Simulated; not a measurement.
# Calculated records

```json
{"subject": "Simulated STM of Au(110) with every third atom of each close-packed row removed", "lattice_ang": [[4.08, 0.0, 0.0], [0.0, 8.655, 0.0], [0.0, 0.0, 22.77]], "atoms": [["Au", 0.0, 0.0, 0.3733], ["Au", 0.0, 0.3333, 0.3733], ["Au", 0.0, 0.6667, 0.3733], ["Au", 0.5, 0.1667, 0.4366], ["Au", 0.5, 0.5, 0.4366], ["Au", 0.5, 0.8333, 0.4366], ["Au", 1.0, 0.9983, 0.5028], ["Au", 1.0, 0.3351, 0.5028], ["Au", 1.0, 0.6667, 0.5104], ["Au", 0.5, 0.1667, 0.5719], ["Au", 0.5, 0.5054, 0.5746], ["Au", 0.5, 0.828, 0.5746], ["Au", 1.0, 0.9989, 0.628], ["Au", 1.0, 0.3344, 0.628]], "method": "plane-wave DFT, PBE, built-in PAW; Tersoff-Hamann images (and 1 further level or step)", "program": "unnamed code", "settings_of_one_run": "cutoff 420 eV, 14×8×1 k-mesh, Fermi-Dirac occupations, smearing width 0.05 eV, surface Au(110) with every third atom of each close-packed row removed, biases (-0.3, -1, -2, 0.3, 1, 2) V, heights (3, 4.5) Å, PAW set soft 2", "cost": "4 runs, 5.9 min in all on 4 threads of Arm Neoverse V2, shared host (the runs of this entry)", "notes": "The program’s warnings: xc potential rough in thin density. The in-plane cell was held at the value typed in, not relaxed. Spin-orbit coupling is left out, which matters for the bands of elements this heavy.", "results": {"work_function": "4.98 eV", "filled_states_sample_bias_minus_0p3_v_setpoint_the_mean_density_at_3_a": "corrugation 1.0 Å, highest over Au", "filled_states_sample_bias_minus_0p3_v_setpoint_the_mean_density_at_4p5_a": "corrugation 0.70 Å, highest over Au", "filled_states_sample_bias_minus_1_v_setpoint_the_mean_density_at_3_a": "corrugation 1.0 Å, highest over Au", "filled_states_sample_bias_minus_1_v_setpoint_the_mean_density_at_4p5_a": "corrugation 0.70 Å, highest over Au", "filled_states_sample_bias_minus_2_v_setpoint_the_mean_density_at_3_a": "corrugation 1.2 Å, highest over Au", "filled_states_sample_bias_minus_2_v_setpoint_the_mean_density_at_4p5_a": "corrugation 0.74 Å, highest 0.7 Å off the nearest upper atom (Au)", "empty_states_sample_bias_plus_0p3_v_setpoint_the_mean_density_at_3_a": "corrugation 1.1 Å, highest over Au", "empty_states_sample_bias_plus_0p3_v_setpoint_the_mean_density_at_4p5_a": "corrugation 0.92 Å, highest 1.4 Å off the nearest upper atom (Au)", "empty_states_sample_bias_plus_1_v_setpoint_the_mean_density_at_3_a": "corrugation 1.4 Å, highest over Au", "empty_states_sample_bias_plus_1_v_setpoint_the_mean_density_at_4p5_a": "corrugation 0.91 Å, highest 1.4 Å off the nearest upper atom (Au)", "empty_states_sample_bias_plus_2_v_setpoint_the_mean_density_at_3_a": "corrugation 1.3 Å, highest over Au", "empty_states_sample_bias_plus_2_v_setpoint_the_mean_density_at_4p5_a": "corrugation 0.83 Å, highest 1.4 Å off the nearest upper atom (Au)"}}
```

[Logs are printed without paths, hosts, clocks, repeated set-up lines and the standing remarks that a program may print on its own settings, such as how far it seeks lower states.]

[Hosts, paths, dates, database ids (printed as entryN), source tags and the programs' standing remarks are cut or masked in the printed files.]
